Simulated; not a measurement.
# I(V) of Pb(100) / 6.0 Å vacuum / Pb(100)

How does Pb(100) / 6.0 Å vacuum / Pb(100) conduct as the bias rises, and where does the voltage fall?

Main program and level: unnamed code; plane-wave DFT, PBE, PAW files; density and current solved under bias between two reservoirs (Landauer), atoms on ideal sites; PAW set soft_1, in the first sound run; inputs show where later runs differ.

**1. The structure**

The cell holds 20 atoms: 20 Pb. Cell: a = 3.501 Å, b = 3.501 Å, c = 64.557 Å, α = 90.0°, β = 90.0°, γ = 90.0°. It derives from Pb. Regions: left lead, 10 atoms (10 Pb); right lead, 10 atoms (10 Pb). Vacuum lies along c.

**2. Under bias**

The density is solved on a 6×6 mesh with one point along the slab's normal, since vacuum closes the cell; the transmission takes a finer 12×12 mesh, because tunnelling weighs small parts of the zone. The current is taken at 300 K, and the energy step of 0.036 eV resolves that Fermi function; the density is filled with the wider smearing of 0.1 eV, which the coarser mesh needs. The outer part of each lead acts as a reservoir.

File input.yaml:

```yaml
crystal:
  lattice:
    - [3.5007442523, 0.0, 0.0]
    - [0.0, 3.5007442523, 0.0]
    - [0.0, 0.0, 64.5572]
  atoms:
    - { symbol: Pb, position: [0.0, 0.0, 0.1084309728] }
    - { symbol: Pb, position: [0.5, 0.5, 0.1467752629] }
    - { symbol: Pb, position: [0.0, 0.0, 0.1851195529] }
    - { symbol: Pb, position: [0.5, 0.5, 0.2234638429] }
    - { symbol: Pb, position: [0.0, 0.0, 0.2618081329] }
    - { symbol: Pb, position: [0.5, 0.5, 0.300152423] }
    - { symbol: Pb, position: [0.0, 0.0, 0.338496713] }
    - { symbol: Pb, position: [0.5, 0.5, 0.376841003] }
    - { symbol: Pb, position: [0.0, 0.0, 0.415185293] }
    - { symbol: Pb, position: [0.5, 0.5, 0.4535295831] }
    - { symbol: Pb, position: [0.5, 0.5, 0.5464704169] }
    - { symbol: Pb, position: [0.0, 0.0, 0.584814707] }
    - { symbol: Pb, position: [0.5, 0.5, 0.623158997] }
    - { symbol: Pb, position: [0.0, 0.0, 0.661503287] }
    - { symbol: Pb, position: [0.5, 0.5, 0.699847577] }
    - { symbol: Pb, position: [0.0, 0.0, 0.7381918671] }
    - { symbol: Pb, position: [0.5, 0.5, 0.7765361571] }
    - { symbol: Pb, position: [0.0, 0.0, 0.8148804471] }
    - { symbol: Pb, position: [0.5, 0.5, 0.8532247371] }
    - { symbol: Pb, position: [0.0, 0.0, 0.8915690272] }
kpoints:
  mp_grid: { grid: [6, 6, 1] }
hamiltonian:
  xc: pbe
  pseudopotentials: { kind: paw, paw: { folder: soft_1 } }
scf:
  occupations: { method: fermi_dirac, width: 0.1 }
  max_iter: 80
output:
  current_voltage:
    leads: [[4, 6], [14, 16]]
    bias: [0.3, 0.6, 1.0, 1.5, 2.0]
    kmesh: [12, 12]
    de: 0.036
    electrode_ends: [9, 10]
  write_potential: true
  write_density: true
  volumetric_format: npy
  elf: true
```

On the command line:

```sh
> dft run input.yaml --threads 4 --pin off --max-ram 15360MiB --backend cpu --events-out ev --progress --plain --runs-dir out
```

Numbers of over 12 decimals in the logs are rounded to 6 here.

The program printed:

```text
Engine: dft, aarch64-unknown-linux-gnu
Pseudopotentials: kind: paw
Pseudopotential: Pb, paw, valence charge 14, recommended cutoff 420 eV (normal), soft_1/Pb.paw
Functional definition: PBE
  parameter kappa = 0.804
  parameter beta = 0.066725
  exchange = pbe_x(kappa = kappa, mu = beta*pi^2/3)
  correlation = pbe_c(beta = beta)
Crystal: 20 atoms, lattice volume = 791.162 Å³
Basis set: ecut = 420 eV, 15371 PW (Γ)
Bands: 168, of which v1, the nominal top of the filled ones, is band 140 counted from 1 (139 counted from 0)
Symmetry: 16 space group operations
Space group: P4/mmm (ITA 123), of the structure as read, at distance tolerance 9.2e-5 Å
k-points: 10 of 36
Non-local potential: Pb, projectors of the file, l = 0: 2, l = 1: 2, l = 2: 2, l = 3: 1
PAW form: soft (Blöchl's): semilocal exchange-correlation on the pseudo side does not see the compensation charge
PAW one-centre angular grid: Pb, 590 points (default); XC on 64 Gauss nodes
Initial density: superposition of atomic densities (neutral atoms: chi_scale 0, normalization atom)
Initial wavefunctions: pseudopotential atomic-orbital guess
Functional: x = pbe(κ = 0.804, μ = 0.219515), c = pbe(β = 0.066725)
iter 1 solved again at ethr=2.65e-3 eV; its pass at ethr=3.10e-3 eV (dr2=7.41e0 eV) is discarded
SCF iter   1: F=—  HF=-238175.541988 eV  |F-HF|=—  |Δ(HF+E_count)|=         —  Δρ=7.64e-3  dr2=7.61e0  ethr=2.65e-3  ⟨swp⟩=1.4  Hψ=8591  notcnv=0
preconditioner: auto → LDOS  [metal: Δε(μ)=0.049 eV  Ē_g=15.768 eV  σ=0.100 eV  W_gap=0.12  n_scr=162 (ndim 8)  ℏωp=22.1 eV  f_vac=0.202  D(μ)=12.78/eV (n_scr^D=34)  β→1.0]
SCF iter   2: F=—  HF=-238175.152524 eV  |F-HF|=—  |Δ(HF+E_count)|=   3.89e-1  Δρ=4.67e-3  dr2=9.06e-1  ethr=2.65e-3  ⟨swp⟩=2.7  Hψ=2813  notcnv=0  defer=16
SCF iter   3: F=—  HF=-238175.130937 eV  |F-HF|=—  |Δ(HF+E_count)|=   2.16e-2  Δρ=1.21e-3  dr2=3.98e-2  ethr=3.24e-4  ⟨swp⟩=2.9  Hψ=3168  notcnv=0  defer=47
SCF iter   4: F=—  HF=-238175.130211 eV  |F-HF|=—  |Δ(HF+E_count)|=   7.27e-4  Δρ=5.50e-4  dr2=6.81e-3  ethr=1.42e-5  ⟨swp⟩=2.4  Hψ=3065  notcnv=0  defer=47
SCF iter   5: F=—  HF=-238175.129543 eV  |F-HF|=—  |Δ(HF+E_count)|=   6.68e-4  Δρ=1.41e-4  dr2=1.73e-4  ethr=2.43e-6  ⟨swp⟩=2.0  Hψ=2786  notcnv=0  defer=47
SCF iter   6: F=—  HF=-238175.129542 eV  |F-HF|=—  |Δ(HF+E_count)|=   1.07e-6  Δρ=2.51e-5  dr2=1.13e-5  ethr=6.18e-8  ⟨swp⟩=2.0  Hψ=3071  notcnv=0  defer=47
SCF iter   7: F=—  HF=-238175.129971 eV  |F-HF|=—  |Δ(HF+E_count)|=   4.29e-4  Δρ=6.49e-6  dr2=5.22e-7  ethr=4.02e-9  ⟨swp⟩=3.1  Hψ=3434  notcnv=0  defer=51
SCF iter   8: F=-238175.129971 eV  HF=-238175.129971 eV  |F-HF|=5.68e-8  |Δ(HF+E_count)|=   1.51e-7  Δρ=1.86e-6  dr2=8.75e-8  ethr=3.57e-11  ⟨swp⟩=8.6  Hψ=6933  notcnv=0
SCF 1 converged in 8 iterations: F = -238175.129971 eV  dr2 = 8.75e-8
  greatest PAW one-centre occupation: 0.978 electrons in one spin orbital (limit 2), on the Pb atom at site 10 (counted from 0), in its partial waves of l = 2
bias +0 V, iteration  1: dr2 7.35e-3 eV, mean Fermi level 7.7806 eV
bias +0 V, iteration  2: dr2 3.42e-4 eV, mean Fermi level 7.7825 eV
bias +0 V, iteration  3: dr2 1.66e-4 eV, mean Fermi level 7.7823 eV
bias +0 V, iteration  4: dr2 4.88e-6 eV, mean Fermi level 7.7825 eV
bias +0 V, iteration  5: dr2 3.49e-7 eV, mean Fermi level 7.7825 eV
bias +0 V, iteration  6: dr2 2.76e-8 eV, mean Fermi level 7.7825 eV
bias +0.3 V, iteration  1: dr2 6.14e1 eV, mean Fermi level 7.7746 eV
bias +0.3 V, iteration  2: dr2 4.18e0 eV, mean Fermi level 7.7811 eV
bias +0.3 V, iteration  3: dr2 6.72e-3 eV, mean Fermi level 7.7829 eV
bias +0.3 V, iteration  4: dr2 8.28e-5 eV, mean Fermi level 7.7827 eV
bias +0.3 V, iteration  5: dr2 7.51e-6 eV, mean Fermi level 7.7827 eV
bias +0.3 V, iteration  6: dr2 2.40e-6 eV, mean Fermi level 7.7827 eV
bias +0.3 V, iteration  7: dr2 2.85e-7 eV, mean Fermi level 7.7827 eV
bias +0.3 V, iteration  8: dr2 1.66e-8 eV, mean Fermi level 7.7827 eV
bias +0.6 V, iteration  1: dr2 2.18e-4 eV, mean Fermi level 7.7829 eV
bias +0.6 V, iteration  2: dr2 6.34e-6 eV, mean Fermi level 7.7823 eV
bias +0.6 V, iteration  3: dr2 1.42e-6 eV, mean Fermi level 7.7820 eV
bias +0.6 V, iteration  4: dr2 1.89e-7 eV, mean Fermi level 7.7818 eV
bias +0.6 V, iteration  5: dr2 1.20e-8 eV, mean Fermi level 7.7818 eV
bias +1 V, iteration  1: dr2 2.18e-4 eV, mean Fermi level 7.7811 eV
bias +1 V, iteration  2: dr2 5.38e-6 eV, mean Fermi level 7.7809 eV
bias +1 V, iteration  3: dr2 2.18e-6 eV, mean Fermi level 7.7806 eV
bias +1 V, iteration  4: dr2 5.10e-7 eV, mean Fermi level 7.7805 eV
bias +1 V, iteration  5: dr2 2.95e-8 eV, mean Fermi level 7.7804 eV
bias +1.5 V, iteration  1: dr2 2.31e-4 eV, mean Fermi level 7.7793 eV
bias +1.5 V, iteration  2: dr2 3.79e-5 eV, mean Fermi level 7.7803 eV
bias +1.5 V, iteration  3: dr2 2.44e-5 eV, mean Fermi level 7.7805 eV
bias +1.5 V, iteration  4: dr2 5.53e-6 eV, mean Fermi level 7.7806 eV
bias +1.5 V, iteration  5: dr2 3.19e-7 eV, mean Fermi level 7.7807 eV
bias +1.5 V, iteration  6: dr2 1.29e-8 eV, mean Fermi level 7.7807 eV
bias +2 V, iteration  1: dr2 2.11e-4 eV, mean Fermi level 7.7803 eV
bias +2 V, iteration  2: dr2 1.06e-5 eV, mean Fermi level 7.7797 eV
bias +2 V, iteration  3: dr2 4.39e-6 eV, mean Fermi level 7.7794 eV
bias +2 V, iteration  4: dr2 5.58e-7 eV, mean Fermi level 7.7793 eV
bias +2 V, iteration  5: dr2 7.67e-8 eV, mean Fermi level 7.7793 eV
transmission: 100 of 980 steps passed
transmission: 197 of 980 steps passed
[...]
transmission: 1064 of 1064 steps passed
WARN: The output density's exchange-correlation potential varies sharply where the density is thin. Do not read a vacuum level from v_tot or v_xc, or from such a field of the output density. On a cell that repeats whose density bears no net charge and no dipole along the vacuum's axis use v_es (v_loc + v_h of the components); under efield.dipole_correction with no amplitude use v_es + v_field, which holds any externa [...]
SCF converged after 8 iterations
Free energy (F): -238175.129971 eV
Harris-Foulkes:  -238175.129971 eV  (|F-HF|=5.68e-8)
Internal energy: -238174.664963 eV  (E = F + TS)
E sigma→0 (E₀):  -238174.897467 eV
Entropy (-TS):   -0.465008 eV (-23.250 meV/atom)
Fermi energy:    7.779904 eV
--- Per-component energies (eV) ---
  E_band       = -1646.665840
  E_kinetic    = 5863.329121
  E_local      = -177834.047890  (includes V_loc(G=0)·N_el)
  E_nonlocal   = 6102.375877
  E_hartree    = 86185.025698
  E_xc         = -4115.746873
  E_vxc        = -2759.007431  (∫ρ·V_xc dr)
  E_paw        = -207860.839044  (= ΣΔE_a)
  E_vpaw       = -5389.253762  (= ΣTr[D̂ρ^β])
  E_aug_tail   = -0.000136  (compensation charges beyond the density's cutoff)
  E_ewald      = 53485.238283
  E_smearing   = -0.465008  (= −TS)
  E_closure    = -0.000000  (closes the sum)
  Σ components = -238175.129971   (vs F -238175.129971, Δ=0.00e0)
--- Band table (eV; the first three rows and the last of 10) ---
  k-point 0: bands = [... 136 lower, 10.0077, 10.0077, 10.0079, 10.0079, 10.3721, 10.3721, 10.3726, 10.3726, ... 24 higher]
  k-point 1: bands = [... 136 lower, 8.6139, 8.6676, 9.0792, 9.1325, 9.4224, 9.5050, 10.0465, 10.1150, ... 24 higher]
  k-point 2: bands = [... 136 lower, 7.0837, 7.0927, 7.3375, 7.3855, 7.9886, 8.0095, 8.4020, 8.4552, ... 24 higher]
  k-point 9: bands = [... 136 lower, 6.0948, 6.0948, 6.0969, 6.0969, 6.7610, 6.7610, 6.7641, 6.7641, ... 24 higher]
--- Current–voltage curve ---
  leads      : [4, 6] from 7.00 to 29.28 and [14, 16] from 35.28 to 57.56 Å, reservoirs outside 21.18 and 43.38
  electrodes : end at 29.28 and 35.28 Å
  density    : 219 bands, filled at a thermal energy of 1.000e-1 eV; current at 300 K
  bias (V)   current (A)   every other point   every other energy   edges, levels   drop (V)   electrons moved   misfit (meV)   iterations
        +0      0.0000e0            0.0000e0             0.0000e0        0.0000e0     +0.000            0.00e0           54.1   6
      +0.3     7.5278e-7           6.5882e-7            7.5207e-7      6.6527e-10     +0.296           6.70e-3           57.3   8
      +0.6     1.4684e-6           1.3395e-6            1.4671e-6      3.4031e-10     +0.592           1.35e-2           60.8   5
        +1     2.3642e-6           2.3437e-6            2.3634e-6       2.3704e-9     +0.986           2.24e-2           64.9   5
      +1.5     3.5868e-6           3.5324e-6            3.5931e-6       1.9501e-9     +1.480           3.37e-2           68.7   6
        +2     4.9729e-6           4.7807e-6            4.9694e-6       2.2357e-8     +1.973           4.49e-2           72.9   5
  At 0 V the conductance is 2.5612e-6 S, 2.0899e13 S/m².
```

Elapsed: 23 min, on 4 threads of Arm Neoverse V1, shared host; peak memory 5 GiB.

The column dr2 measures how far the density is from self-consistency, as an energy; F and HF (Harris–Foulkes) agree once it is small.

Numbers from this step:

| Quantity | Value |
| --- | --- |
| free energy | -238175.1300 eV |
| energy at zero smearing | -238174.8975 eV |
| Fermi energy | 7.780 eV |
| conductance at 0 V | 2.09e13 S/m² |
| conductance at 0 V per cell | 0.03306 G₀ |
| current at 0.3 V | 7.53e-7 A |
| voltage drop at 0.3 V | 0.2959 V |
| current at 0.6 V | 1.47e-6 A |
| voltage drop at 0.6 V | 0.5917 V |
| current at 1 V | 2.36e-6 A |
| voltage drop at 1 V | 0.9864 V |
| current at 1.5 V | 3.59e-6 A |
| voltage drop at 1.5 V | 1.480 V |
| current at 2 V | 4.97e-6 A |
| voltage drop at 2 V | 1.973 V |
| cell area | 12.26 Å² |

Cell area 12.255 Å². Table of current through one cell, I by bias:

```tsv
bias (V)	current through one cell, I (μA)
0.000	0
0.300	0.753
0.600	1.47
1.000	2.36
1.500	3.59
2.000	4.97
```

Curves for up to five of the biases; the window between the two Fermi levels is ±V/2. Transmission per spin, zone mean against energy, zero at the mean Fermi level; read off at these points:

```tsv
energy (eV)	0 V	0.3 V	0.6 V	1.5 V	2 V
-1.26	-	-	-	-	0.0110
-1.15	-	-	-	-	0.0141
-1.04	-	-	-	0.0175	0.0169
-0.97	-	-	-	0.0181	0.0180
-0.86	-	-	-	0.0190	0.0179
-0.76	-	-	-	0.0196	0.0193
-0.65	-	-	-	0.0198	0.0203
-0.54	-	-	0.0237	0.0188	0.0216
-0.47	-	-	0.0242	0.0205	0.0214
-0.36	-	0.0291	0.0261	0.0223	0.0219
-0.25	0.0309	0.0278	0.0289	0.0240	0.0229
-0.14	0.0309	0.0289	0.0298	0.0265	0.0254
-0.04	0.0323	0.0322	0.0314	0.0291	0.0279
0.00	0.0323	0.0318	0.0317	0.0299	0.0286
0.04	0.0339	0.0330	0.0323	0.0303	0.0295
0.11	0.0391	0.0341	0.0326	0.0325	0.0310
0.14	0.0362	0.0347	0.0322	0.0341	0.0317
0.25	0.0397	0.0395	0.0358	0.0367	0.0322
0.36	-	0.0434	0.0381	0.0390	0.0387
0.47	-	-	0.0433	0.0421	0.0431
0.54	-	-	0.0457	0.0418	0.0414
0.65	-	-	-	0.0451	0.0484
0.76	-	-	-	0.0481	0.0503
0.86	-	-	-	0.0514	0.0513
0.97	-	-	-	0.0577	0.0544
1.04	-	-	-	0.0629	0.0583
1.15	-	-	-	-	0.0641
1.26	-	-	-	-	0.0724
```

The open channels of the leads at 0 V, zone mean by energy, zero at the Fermi level:

```tsv
energy (eV)	channels left	channels right
-0.288	1.49	1.49
-0.252	1.49	1.49
-0.216	1.49	1.49
-0.180	1.49	1.49
-0.144	1.52	1.52
-0.108	1.60	1.60
-0.072	1.58	1.58
-0.036	1.58	1.58
0.000	1.58	1.58
0.036	1.58	1.58
0.072	1.52	1.52
0.108	1.52	1.52
0.144	1.52	1.52
0.180	1.53	1.53
0.216	1.56	1.56
0.252	1.56	1.56
0.288	1.56	1.56
```

Table of Hartree potential energy less that at 0 V, planar mean by z:

```tsv
z (Å)	0.3 V (eV)	0.6 V (eV)	1 V (eV)	1.5 V (eV)	2 V (eV)
0.0	-0.00226	0.0019	0.0054	-0.00263	-0.00137
2.5	0.0691	0.142	0.239	0.352	0.471
5.0	0.135	0.272	0.454	0.678	0.904
7.5	0.151	0.300	0.500	0.751	1.00
10.0	0.149	0.297	0.495	0.743	0.990
12.5	0.150	0.298	0.496	0.745	0.993
15.0	0.149	0.298	0.495	0.744	0.991
17.5	0.149	0.296	0.493	0.741	0.986
20.0	0.149	0.296	0.493	0.740	0.986
22.5	0.149	0.297	0.494	0.743	0.989
25.0	0.147	0.294	0.490	0.736	0.980
27.5	0.146	0.292	0.486	0.730	0.971
30.0	0.148	0.297	0.495	0.745	0.993
32.5	-0.0212	-0.0403	-0.0623	-0.0819	-0.0937
35.0	-0.151	-0.303	-0.507	-0.760	-1.01
37.5	-0.145	-0.292	-0.487	-0.730	-0.975
40.0	-0.148	-0.297	-0.496	-0.742	-0.991
42.5	-0.148	-0.297	-0.496	-0.743	-0.991
45.0	-0.145	-0.291	-0.485	-0.729	-0.975
47.5	-0.147	-0.296	-0.495	-0.741	-0.989
50.0	-0.150	-0.300	-0.501	-0.751	-1.00
52.5	-0.149	-0.300	-0.500	-0.750	-1.00
55.0	-0.148	-0.299	-0.500	-0.747	-0.995
57.5	-0.149	-0.300	-0.502	-0.751	-1.00
60.0	-0.129	-0.253	-0.417	-0.634	-0.844
62.5	-0.0614	-0.115	-0.188	-0.295	-0.391
```

ELF in the ca plane at fractional y = 0.000, with atoms of Pb within 0.2 Å of it. It is the smooth field of the valence electrons, not physical close to the nuclei.

Values, 5 rows by 16 columns, each cell a mean:
```
0.36 0.21 0.35 0.13 0.18 0.36 0.22 0.35 0.13 0.21 0.34 0.23 0.46 0.25 0.03 0.00
0.29 0.36 0.26 0.18 0.19 0.30 0.36 0.25 0.16 0.21 0.30 0.38 0.34 0.12 0.02 0.00
0.23 0.25 0.20 0.20 0.21 0.24 0.25 0.19 0.18 0.22 0.26 0.27 0.20 0.06 0.01 0.00
0.33 0.39 0.29 0.17 0.19 0.33 0.39 0.28 0.16 0.21 0.33 0.40 0.40 0.16 0.02 0.00
0.35 0.12 0.36 0.12 0.18 0.34 0.13 0.36 0.13 0.22 0.32 0.14 0.47 0.27 0.03 0.00
```
Columns run along c (16.0 Å, from fractional 0.72 to 0.97 of the cell), rows up along a (3.5 Å). Atoms in or near the plane, at fractional coordinates: Pb at (0.74, 0.00), Pb at (0.81, 0.00), Pb at (0.89, 0.00).

Valence density in the ca plane at fractional y = 0.000, with atoms of Pb within 0.2 Å of it. It is the smooth field of the valence electrons, not physical close to the nuclei.

Ten steps, logarithmic in the rise over the least value, from '0' (0.0 e/Å³) to '9' (7.6 e/Å³), each cell a mean:
```
36899752111112479986421111125899853100000000
24677532111112357765311111124677642100000000
22344321111111234443211111112344321000000000
11222211111111122221111111111222210000000000
11122111112111112221111111111122110000000000
12233221111111123332111111112233211000000000
23565432111111245654211111123456531000000000
35788642111112368886321111124788752100000000
36899852111112479997421111135899863100000000
```
Columns run along c (16.0 Å, from fractional 0.72 to 0.97 of the cell), rows up along a (3.5 Å). Atoms in or near the plane, at fractional coordinates: Pb at (0.74, 0.00), Pb at (0.81, 0.00), Pb at (0.89, 0.00).

Electrostatic potential energy in the ca plane at fractional y = 0.000, with atoms of Pb within 0.2 Å of it. With pseudopotentials it is smooth inside the atoms' cores, unlike the true potential.

Values in eV, 5 rows by 16 columns, each cell a mean:
```
-12 -32  -3  10  10 -14 -31  -1  10   9 -16 -31   0  11  11  11
  6  -3   8   9  10   5  -3   8   9  10   5  -2   9  11  11  11
  9   8  10   9   9   9   8   9   9   9   9   8  10  11  11  11
  2 -13   6  10  10   1 -12   6  10  10   0 -12   7  11  11  11
-16 -31  -6  10   9 -17 -31  -4  10   9 -19 -31  -2  11  11  11
```
Columns run along c (16.0 Å, from fractional 0.72 to 0.97 of the cell; values clipped at the 3rd and 97th percentile), rows up along a (3.5 Å). Atoms in or near the plane, at fractional coordinates: Pb at (0.74, 0.00), Pb at (0.81, 0.00), Pb at (0.89, 0.00).

The biased cycles converged, and the potential of a lead differs from one period to the next by at most 73 meV, more than the few hundredths of an eV wanted.

By hand: at 2 V the transmission averages 0.0320 per spin between −V/2 and V/2, so I ≈ G0 T V = 7.748×10⁻⁵ S × 0.0320 × 2 V = 5.0e-6 A, against 5.0e-6 A from the program's sum.

**3. Differences of the sweep**

This step: plane-wave DFT, PBE, PAW files; density and current solved under bias between two reservoirs (Landauer), differences of the sweep; PAW set soft_1.

Table of dI/dV by differences by bias:

```tsv
bias (V)	dI/dV by differences (G0 a cell)
0.150	0.0324
0.450	0.0308
0.800	0.0289
1.250	0.0316
1.750	0.0358
```

(Part 1 of 2 ends here.)

[Logs are printed without paths, hosts, clocks, repeated set-up lines and the standing remarks that a program may print on its own settings, such as how far it seeks lower states.]

[Hosts, paths, dates, database ids (printed as entryN), source tags and the programs' standing remarks are cut or masked in the printed files.]
